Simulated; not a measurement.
**Simulated STM of Ag(331)**

What would an STM show on Ag(331) at several biases?

Program: an electronic-structure code. Level of theory: plane-wave DFT, PBE-D3(BJ), built-in PAW, in the first sound run; inputs show where later runs differ. Results are calculated unless marked as measured.

**1. The starting structure**

The cell holds 10 atoms: 10 Ag. Its edges and angles: a = 2.892 Å, b = 6.467 Å, c = 25.445 Å, α = 90.0°, β = 90.0°, γ = 102.9°. Vacuum lies along c.

**2. Relaxation**

The structure is relaxed first, because levels and dipoles at a surface follow the positions of the outer atoms.

input.yaml reads:

```yaml
crystal:
  lattice:
    - [2.89206674, 0.0, 0.0]
    - [-1.44603337, 6.30311332, 0.0]
    - [0.0, 0.0, 25.4447931638]
  atoms:
    - { symbol: Ag, position: [0.05263158, 0.10526316, 0.3340565571] }
    - { symbol: Ag, position: [0.73684211, 0.47368421, 0.3709328777] }
    - { symbol: Ag, position: [0.42105263, 0.84210526, 0.4078091984] }
    - { symbol: Ag, position: [0.10526316, 0.21052632, 0.444685519] }
    - { symbol: Ag, position: [0.78947368, 0.57894737, 0.4815618397] }
    - { symbol: Ag, position: [0.47368421, 0.94736842, 0.5184381603] }
    - { symbol: Ag, position: [0.15789474, 0.31578947, 0.555314481] }
    - { symbol: Ag, position: [0.84210526, 0.68421053, 0.5921908016] }
    - { symbol: Ag, position: [0.52631579, 0.05263158, 0.6290671223] }
    - { symbol: Ag, position: [0.21052632, 0.42105263, 0.6659434429] }
kpoints:
  mp_grid: { grid: [10, 5, 1] }
hamiltonian:
  xc: pbe
  dispersion: d3bj
scf:
  occupations: { method: fermi_dirac, width: 0.1 }
  convergence: { dr2_threshold: 1.0e-08 }
efield:
  axis: 3
  dipole_correction: true
  ramp_position: 0.97
  ramp_width: 0.06
relax:
  f_tol: 0.015
  max_steps: 90
  constraints: [{ sites: [0, 1, 2] }]
output:
  write_potential: true
  write_density: true
  volumetric_format: npy
```

The run is started by

```bash
> dft run input.yaml --threads 4 --pin off --max-ram 6144MiB --backend cpu --events-out ev --progress --plain --runs-dir out
```

Numbers of over 12 decimals in the logs are rounded to 6 here.

Log:

```text
Warning: crystal.symmetry: narrowed to the stabiliser of the k-point mesh — unitary ops 2 → 1; excluded 1 operation that carries a point of the 10×5×1 mesh (shift [0, 0, 0]) off the mesh (the run samples exactly the mesh kpoints.mp_grid names, as under crystal.symmetry.detect: false, and its converged state has the mesh's symmetry, not the crystal's; ε∞, the Born charges and the force constants of a linear response (`dielectric:` by the response, `phonons.method: dfpt`) are averaged over those of the crystal's operations that the state keeps within a tolerance, where `mesh_tensors`, `unaveraged_element` or `gamma_mean_max_change_ev_ang2` stands beside them; [rest of the remark cut]
Engine: dft, aarch64-unknown-linux-gnu
Pseudopotentials: kind: paw
Pseudopotential: Ag, paw, valence charge 19, recommended cutoff 420 eV (normal), Ag.paw
Functional definition: PBE
  parameter kappa = 0.804
  parameter beta = 0.066725
  exchange = pbe_x(kappa = kappa, mu = beta*pi^2/3)
  correlation = pbe_c(beta = beta)
Crystal: 10 atoms, lattice volume = 463.834 Å³
Basis set: ecut = 420 eV, 9025 PW (Γ), exchange–correlation on 40×90×360 points (8 copies of the dense FFT grid, shifted against one another)
Bands: 114, of which v1, the nominal top of the filled ones, is band 95 counted from 1 (94 counted from 0)
Symmetry: 1 space group operations
k-points: 26 of 50 (time reversal used)
Non-local potential: Ag, projectors of the file, l = 0: 3, l = 1: 2, l = 2: 2, l = 3: 1
PAW form: soft (Blöchl's): semilocal exchange-correlation on the pseudo side does not see the compensation charge
PAW one-centre angular grid: Ag, 590 points (default); XC on 64 Gauss nodes
Initial density: superposition of atomic densities (neutral atoms: chi_scale 0, normalization atom), corrected by the library's trained network
Initial wavefunctions: pseudopotential atomic-orbital guess
Functional: x = pbe(κ = 0.804, μ = 0.219515), c = pbe(β = 0.066725)
SCF iter   1: F=—  HF=-75907.866810 eV  |F-HF|=—  |Δ(HF+E_count)|=         —  Δρ=9.84e-4  dr2=8.69e-3  ethr=1.77e-3  p=0.000 e·Å  D=1.62e-13 V/Å  ΔV_dip=-0.00 eV  dr2_dipole=5.88e-9  V_vac-E_F(+/−)=4.15/4.15 eV  ⟨swp⟩=7.2  Hψ=11979  notcnv=0  defer=122
efield: sawtooth ramp at fractional position 0.9700 (set: `efield.ramp_position`, or a place that a band, a saddle search or an elastic batch's reference lends), width 0.0600; the density the first Hamiltonian is built on has a dipole p = 0.000 e·Å; the dipole correction subtracts the counter field D = 1.62e-13 V/Å, which shifts the + side's vacuum level by -0.00 eV against the − side's; the planar-averaged density in the ramp window peaks in size at 1.9e-6 e/Å³
preconditioner: auto → LDOS  [metal: Δε(μ)=0.066 eV  Ē_g=8.952 eV  σ=0.100 eV  W_gap=0.16  n_scr=102 (ndim 8)  ℏωp=18.1 eV  f_vac=0.584  D(μ)=3.51/eV (n_scr^D=18)  β→1.0]
SCF iter   2: F=—  HF=-75907.879365 eV  |F-HF|=—  |Δ(HF+E_count)|=   1.26e-2  Δρ=1.02e-3  dr2=5.23e-3  ethr=4.58e-6  p=0.000 e·Å  D=4.38e-6 V/Å  ΔV_dip=-0.00 eV  dr2_dipole=1.33e-10  V_vac-E_F(+/−)=4.26/4.26 eV  ⟨swp⟩=3.0  Hψ=7085  notcnv=0  defer=175
SCF iter   3: F=—  HF=-75907.878032 eV  |F-HF|=—  |Δ(HF+E_count)|=   1.33e-3  Δρ=2.87e-4  dr2=3.87e-4  ethr=2.75e-6  p=-0.000 e·Å  D=-2.15e-6 V/Å  ΔV_dip=0.00 eV  dr2_dipole=2.96e-9  V_vac-E_F(+/−)=4.25/4.25 eV  ⟨swp⟩=2.2  Hψ=5100  notcnv=0  defer=175
SCF iter   4: F=—  HF=-75907.878020 eV  |F-HF|=—  |Δ(HF+E_count)|=   1.16e-5  Δρ=5.40e-5  dr2=2.58e-5  ethr=2.04e-7  p=-0.000 e·Å  D=-4.63e-7 V/Å  ΔV_dip=0.00 eV  dr2_dipole=1.10e-9  V_vac-E_F(+/−)=4.25/4.25 eV  ⟨swp⟩=2.8  Hψ=4847  notcnv=0  defer=175
SCF iter   5: F=—  HF=-75907.878029 eV  |F-HF|=—  |Δ(HF+E_count)|=   8.64e-6  Δρ=2.20e-5  dr2=2.09e-6  ethr=1.36e-8  p=0.000 e·Å  D=3.36e-8 V/Å  ΔV_dip=-0.00 eV  dr2_dipole=2.82e-13  V_vac-E_F(+/−)=4.26/4.26 eV  ⟨swp⟩=2.1  Hψ=4211  notcnv=0  defer=175
SCF iter   6: F=—  HF=-75907.877770 eV  |F-HF|=—  |Δ(HF+E_count)|=   2.59e-4  Δρ=6.15e-6  dr2=1.74e-7  ethr=1.10e-9  p=0.000 e·Å  D=8.20e-8 V/Å  ΔV_dip=-0.00 eV  dr2_dipole=9.46e-12  V_vac-E_F(+/−)=4.26/4.26 eV  ⟨swp⟩=2.0  Hψ=4354  notcnv=0  defer=175
SCF iter   7: F=—  HF=-75907.877770 eV  |F-HF|=—  |Δ(HF+E_count)|=   1.82e-7  Δρ=2.70e-6  dr2=2.74e-8  ethr=9.18e-11  p=0.000 e·Å  D=4.61e-8 V/Å  ΔV_dip=-0.00 eV  dr2_dipole=2.08e-12  V_vac-E_F(+/−)=4.26/4.26 eV  ⟨swp⟩=2.8  Hψ=6179  notcnv=0  defer=175
SCF iter   8: F=-75907.877770 eV  HF=-75907.877770 eV  |F-HF|=5.15e-9  |Δ(HF+E_count)|=   5.68e-8  Δρ=7.44e-7  dr2=2.68e-9  ethr=5.26e-12  p=0.000 e·Å  D=5.82e-8 V/Å  ΔV_dip=-0.00 eV  dr2_dipole=4.95e-13  V_vac-E_F(+/−)=4.26/4.26 eV  ⟨swp⟩=8.6  Hψ=17516  notcnv=0
SCF 1 converged in 8 iterations: F = -75907.877770 eV  dr2 = 2.68e-9
  greatest PAW one-centre occupation: 1.000 electrons in one spin orbital (limit 2), on the Ag atom at site 2 (counted from 0), in its partial waves of l = 0
relax step   1: F+E_penalty+E_count = -75907.87776994 eV  Δ(F+E_penalty+E_count) = +0.000e0 eV  max|allowed force component| = 2.424e-1 eV/Å  Δτ_max = 0.0000 Å  (8 SCF iters, accepted)
Initial density: handed on by an earlier stage of this run
Initial wavefunctions: those handed on with the density
iter 1 solved again at ethr=1.47e-5 eV; its pass at ethr=3.10e-3 eV (dr2=2.79e-2 eV) is discarded
SCF iter   1: F=—  HF=-75907.901125 eV  |F-HF|=—  |Δ(HF+E_count)|=         —  Δρ=1.97e-3  dr2=1.81e-2  ethr=1.47e-5  p=0.000 e·Å  D=9.92e-9 V/Å  ΔV_dip=-0.00 eV  dr2_dipole=6.92e-8  V_vac-E_F(+/−)=4.26/4.26 eV  ⟨swp⟩=2.0  Hψ=9963  notcnv=0  defer=189
efield: sawtooth ramp at fractional position 0.9700 (set: `efield.ramp_position`, or a place that a band, a saddle search or an elastic batch's reference lends), width 0.0600; the density the first Hamiltonian is built on has a dipole p = 0.000 e·Å; the dipole correction subtracts the counter field D = 9.92e-9 V/Å, which shifts the + side's vacuum level by -0.00 eV against the − side's; the planar-averaged density in the ramp window peaks in size at 5.5e-7 e/Å³
preconditioner: auto → LDOS  [metal: Δε(μ)=0.036 eV  Ē_g=8.978 eV  σ=0.100 eV  W_gap=0.09  n_scr=102 (ndim 8)  ℏωp=18.1 eV  f_vac=0.586  D(μ)=3.60/eV (n_scr^D=18)  β→1.0]
SCF iter   2: F=—  HF=-75907.901115 eV  |F-HF|=—  |Δ(HF+E_count)|=   9.80e-6  Δρ=1.94e-3  dr2=1.86e-2  ethr=9.52e-6  p=-0.006 e·Å  D=-2.46e-3 V/Å  ΔV_dip=0.06 eV  dr2_dipole=5.28e-4  V_vac-E_F(+/−)=4.33/4.27 eV  ⟨swp⟩=2.0  Hψ=5225  notcnv=0  defer=189
[...]
SCF iter   6: F=—  HF=-75907.895361 eV  |F-HF|=—  |Δ(HF+E_count)|=   2.36e-4  Δρ=1.56e-5  dr2=1.19e-6  ethr=2.93e-9  p=-0.002 e·Å  D=-7.83e-4 V/Å  ΔV_dip=0.02 eV  dr2_dipole=6.96e-9  V_vac-E_F(+/−)=4.28/4.26 eV  ⟨swp⟩=2.0  Hψ=5215  notcnv=0  defer=190
SCF iter   7: F=—  HF=-75907.895362 eV  |F-HF|=—  |Δ(HF+E_count)|=   1.17e-7  Δρ=4.44e-6  dr2=7.64e-8  ethr=6.24e-10  p=-0.002 e·Å  D=-7.86e-4 V/Å  ΔV_dip=0.02 eV  dr2_dipole=3.90e-10  V_vac-E_F(+/−)=4.28/4.26 eV  ⟨swp⟩=2.3  Hψ=4404  notcnv=0  defer=190
SCF iter   8: F=-75907.895362 eV  HF=-75907.895362 eV  |F-HF|=1.54e-8  |Δ(HF+E_count)|=   1.80e-8  Δρ=9.47e-7  dr2=3.47e-9  ethr=5.26e-12  p=-0.002 e·Å  D=-7.86e-4 V/Å  ΔV_dip=0.02 eV  dr2_dipole=1.09e-11  V_vac-E_F(+/−)=4.28/4.26 eV  ⟨swp⟩=9.0  Hψ=19042  notcnv=0
SCF 2 converged in 8 iterations: F = -75907.895362 eV  dr2 = 3.47e-9
  greatest PAW one-centre occupation: 1.000 electrons in one spin orbital (limit 2), on the Ag atom at site 7 (counted from 0), in its partial waves of l = 0
relax step   2: F+E_penalty+E_count = -75907.89536156 eV  Δ(F+E_penalty+E_count) = -1.759e-2 eV  max|allowed force component| = 5.103e-2 eV/Å  Δτ_max = 0.1200 Å  (8 SCF iters, accepted)
SCF iter   1: F=—  HF=-75907.897004 eV  |F-HF|=—  |Δ(HF+E_count)|=         —  Δρ=4.41e-4  dr2=8.52e-4  ethr=5.01e-6  p=-0.002 e·Å  D=-7.86e-4 V/Å  ΔV_dip=0.02 eV  dr2_dipole=2.26e-8  V_vac-E_F(+/−)=4.28/4.26 eV  ⟨swp⟩=3.0  Hψ=6607  notcnv=0  defer=202
efield: sawtooth ramp at fractional position 0.9700 (set: `efield.ramp_position`, or a place that a band, a saddle search or an elastic batch's reference lends), width 0.0600; the density the first Hamiltonian is built on has a dipole p = -0.002 e·Å; the dipole correction subtracts the counter field D = -7.86e-4 V/Å, which shifts the + side's vacuum level by +0.02 eV against the − side's; the planar-averaged density in the ramp window peaks in size at 6.5e-7 e/Å³
preconditioner: auto → LDOS  [metal: Δε(μ)=0.028 eV  Ē_g=8.978 eV  σ=0.100 eV  W_gap=0.07  n_scr=102 (ndim 8)  ℏωp=18.1 eV  f_vac=0.585  D(μ)=3.58/eV (n_scr^D=18)  β→1.0]
SCF iter   2: F=—  HF=-75907.897006 eV  |F-HF|=—  |Δ(HF+E_count)|=   2.41e-6  Δρ=4.07e-4  dr2=1.32e-3  ethr=4.49e-7  p=-0.001 e·Å  D=-3.08e-4 V/Å  ΔV_dip=0.01 eV  dr2_dipole=2.20e-4  V_vac-E_F(+/−)=4.27/4.26 eV  ⟨swp⟩=2.5  Hψ=6150  notcnv=0  defer=197
SCF iter   3: F=—  HF=-75907.896753 eV  |F-HF|=—  |Δ(HF+E_count)|=   2.54e-4  Δρ=9.48e-5  dr2=5.97e-5  ethr=4.49e-7  p=-0.002 e·Å  D=-8.19e-4 V/Å  ΔV_dip=0.02 eV  dr2_dipole=8.97e-6  V_vac-E_F(+/−)=4.28/4.26 eV  ⟨swp⟩=2.0  Hψ=5036  notcnv=0  defer=197
SCF iter   4: F=—  HF=-75907.896744 eV  |F-HF|=—  |Δ(HF+E_count)|=   8.83e-6  Δρ=1.08e-4  dr2=4.51e-5  ethr=3.14e-8  p=-0.002 e·Å  D=-7.68e-4 V/Å  ΔV_dip=0.02 eV  dr2_dipole=3.25e-7  V_vac-E_F(+/−)=4.28/4.26 eV  ⟨swp⟩=2.5  Hψ=5141  notcnv=0  defer=197
SCF iter   5: F=—  HF=-75907.896734 eV  |F-HF|=—  |Δ(HF+E_count)|=   9.67e-6  Δρ=7.55e-6  dr2=3.55e-7  ethr=2.37e-8  p=-0.002 e·Å  D=-8.22e-4 V/Å  ΔV_dip=0.02 eV  dr2_dipole=5.18e-8  V_vac-E_F(+/−)=4.28/4.26 eV  ⟨swp⟩=2.0  Hψ=5028  notcnv=0  defer=197
SCF iter   6: F=—  HF=-75907.896479 eV  |F-HF|=—  |Δ(HF+E_count)|=   2.55e-4  Δρ=2.44e-6  dr2=3.72e-8  ethr=1.87e-10  p=-0.002 e·Å  D=-8.20e-4 V/Å  ΔV_dip=0.02 eV  dr2_dipole=1.07e-9  V_vac-E_F(+/−)=4.28/4.26 eV  ⟨swp⟩=2.9  Hψ=6087  notcnv=0  defer=197
SCF iter   7: F=-75907.896479 eV  HF=-75907.896479 eV  |F-HF|=6.85e-9  |Δ(HF+E_count)|=   1.84e-8  Δρ=6.79e-7  dr2=2.75e-9  ethr=5.26e-12  p=-0.002 e·Å  D=-8.16e-4 V/Å  ΔV_dip=0.02 eV  dr2_dipole=2.17e-10  V_vac-E_F(+/−)=4.28/4.26 eV  ⟨swp⟩=8.3  Hψ=17427  notcnv=0
SCF 3 converged in 7 iterations: F = -75907.896479 eV  dr2 = 2.75e-9
relax step   3: F+E_penalty+E_count = -75907.89647905 eV  Δ(F+E_penalty+E_count) = -1.117e-3 eV  max|allowed force component| = 7.890e-3 eV/Å  Δτ_max = 0.0247 Å  (7 SCF iters, accepted)
NSCF: frozen V_eff on 26 k-points
the band table was solved once a step of the walk had ended and its energy, with any forces and stress, was formed, with the checks that follow a solve (15804 applications of the Hamiltonian). They found nothing against the state; the energy, forces and stress were not computed again (output.eigenvalues in the input reference)
WARN: The input density's exchange-correlation potential varies sharply where the density is thin. Do not read a vacuum level from v_tot or v_xc, or from such a field of the output density. On a cell that repeats whose density bears no net charge and no dipole along the vacuum's axis use v_es (v_loc + v_h of the components); under efield.dipole_correction with no amplitude use v_es + v_field, which holds any external [...]
SCF converged after 7 iterations
Free energy (F): -75907.896479 eV
Harris-Foulkes:  -75907.896479 eV  (|F-HF|=6.85e-9)
Internal energy: -75907.780955 eV  (E = F + TS)
E sigma→0 (E₀):  -75907.838717 eV
Entropy (-TS):   -0.115524 eV (-11.552 meV/atom)
Fermi energy:    3.706185 eV
Dipole field:    D = -0.000829 V/Å  (p = -0.002126 e·Å, saw-weighted, corrected)
Work function:   Φ+ = 4.2814 eV   Φ− = 4.2603 eV
Levels:          The Fermi level and band energies are counted from a zero that moves with the ramp; work functions are not
--- Per-component energies (eV) ---
  E_band       = -4911.811663
  E_kinetic    = 5273.943484
  E_local      = -327101.335030  (includes V_loc(G=0)·N_el)
  E_nonlocal   = 802.060012
  E_hartree    = 161289.287207
  E_xc         = -1845.796170
  E_vxc        = -2344.752322  (∫ρ·V_xc dr)
  E_paw        = -39022.969160  (= ΣΔE_a)
  E_vpaw       = -4120.304279  (= ΣTr[D̂ρ^β])
  E_aug_tail   = 0.003235  (compensation charges beyond the density's cutoff)
  E_efield     = 0.000001  (sawtooth field / dipole correction)
  E_vefield    = -0.001177  (∫n·V_field dr)
  E_ewald      = 124701.426876
  E_disp       = -4.401410  (pairwise vdW)
  E_smearing   = -0.115524  (= −TS)
  E_closure    = 0.000000  (closes the sum)
  Σ components = -75907.896479   (vs F -75907.896479, Δ=0.00e0)
--- Forces (eV/Å), atoms counted from 1 ---
  atom   1  Ag     0.00070962     0.01189622     0.25643393
  atom   2  Ag    -0.00059978     0.05233674    -0.05569484
  atom   3  Ag    -0.00054974    -0.06546889    -0.20403878
  atom   4  Ag    -0.00004048    -0.00188631     0.00739380
  atom   5  Ag    -0.00004135    -0.00466597     0.00789039
  atom   6  Ag     0.00010838     0.00723057     0.00266420
  atom   7  Ag     0.00013113    -0.00254127    -0.00437666
  atom   8  Ag     0.00010570     0.00229546    -0.00564549
  atom   9  Ag     0.00011219    -0.00175262    -0.00542184
  atom  10  Ag     0.00006515     0.00255826     0.00079943
  max |Σ_I F_I| component: 4.14e-6 eV/Å
--- Band table (eV; the first three rows and the last of 26) ---
  k-point 0: bands = [... 91 lower, 0.8530, 0.9840, 1.9760, 2.0580, 2.4212, 2.8444, 3.4749, 4.2398, ... 15 higher]
  k-point 1: bands = [... 91 lower, 0.8282, 0.8773, 1.0606, 1.5175, 2.6881, 3.3457, 3.7540, 4.6036, ... 15 higher]
  k-point 2: bands = [... 91 lower, 0.7402, 0.8719, 0.9368, 1.1926, 2.1550, 3.2752, 4.0145, 4.6845, ... 15 higher]
  k-point 25: bands = [... 91 lower, 3.5673, 3.9457, 4.1746, 4.5107, 5.2110, 5.3863, 5.8833, 6.5569, ... 15 higher]
--- Relaxed structure (3 steps of the walk, 3 accepted, 0 SCFs on fresh bases) ---
  F+E_penalty+E_count = -75907.89647905 eV   max|allowed force component| = 7.890e-3 eV/Å
  atoms:
    - { symbol: Ag, position: [0.05263158, 0.10526316, 0.3340565571] }
    - { symbol: Ag, position: [0.736842, 0.47368421, 0.3709328777] }
    - { symbol: Ag, position: [0.42105263, 0.84210526, 0.407809] }
    - { symbol: Ag, position: [0.105734, 0.211486, 0.444942] }
    - { symbol: Ag, position: [0.791635, 0.582746, 0.481625] }
    - { symbol: Ag, position: [0.475367, 0.950209, 0.518394] }
    - { symbol: Ag, position: [0.160966, 0.320901, 0.554142] }
    - { symbol: Ag, position: [0.847789, 0.694440, 0.593193] }
    - { symbol: Ag, position: [0.528438, 0.055734, 0.629716] }
    - { symbol: Ag, position: [0.212547, 0.424308, 0.662251] }
```

Wall time 2 min (4 threads of Arm Neoverse V1, shared host); peak memory 1.8 GiB; 8.1 min of CPU time.

Step by step:

| step | energy less that of the first step (eV) | largest force component (eV/Å) |
| --- | --- | --- |
| 1 | 0.0000 | 0.2424 |
| 2 | -0.0176 | 0.0510 |
| 3 | -0.0187 | 0.0079 |

The atoms that moved most (Å):

| atom | dx | dy | dz | length |
| --- | --- | --- | --- | --- |
| Ag10 | 0.001 | 0.021 | -0.094 | 0.096 |
| Ag8 | 0.002 | 0.064 | 0.025 | 0.069 |
| Ag7 | 0.001 | 0.032 | -0.030 | 0.044 |
| Ag9 | 0.002 | 0.020 | 0.017 | 0.026 |
| Ag5 | 0.001 | 0.024 | 0.002 | 0.024 |
| Ag6 | 0.001 | 0.018 | -0.001 | 0.018 |
| Ag4 | 0.000 | 0.006 | 0.007 | 0.009 |

This step gave:

- energy at zero smearing: -75907.8387 eV
- work function, upper face: 4.281 eV
- work function, lower face: 4.260 eV
- dipole along the normal: -0.002126 e·Å
- step between the vacuum levels: 0.02110 eV

The relaxation took 3 steps and lowered the energy by 0.019 eV; the largest force on the free atoms ends at 0.0079 eV/Å.

The work function of the upper face is 4.28 eV.

[end of part 1 of 3]

[Logs are printed without paths, hosts, clocks, repeated set-up lines and the standing remarks that a program may print on its own settings, such as how far it seeks lower states.]

[Hosts, paths, dates, database ids (printed as entryN), source tags and the programs' standing remarks are cut or masked in the printed files.]
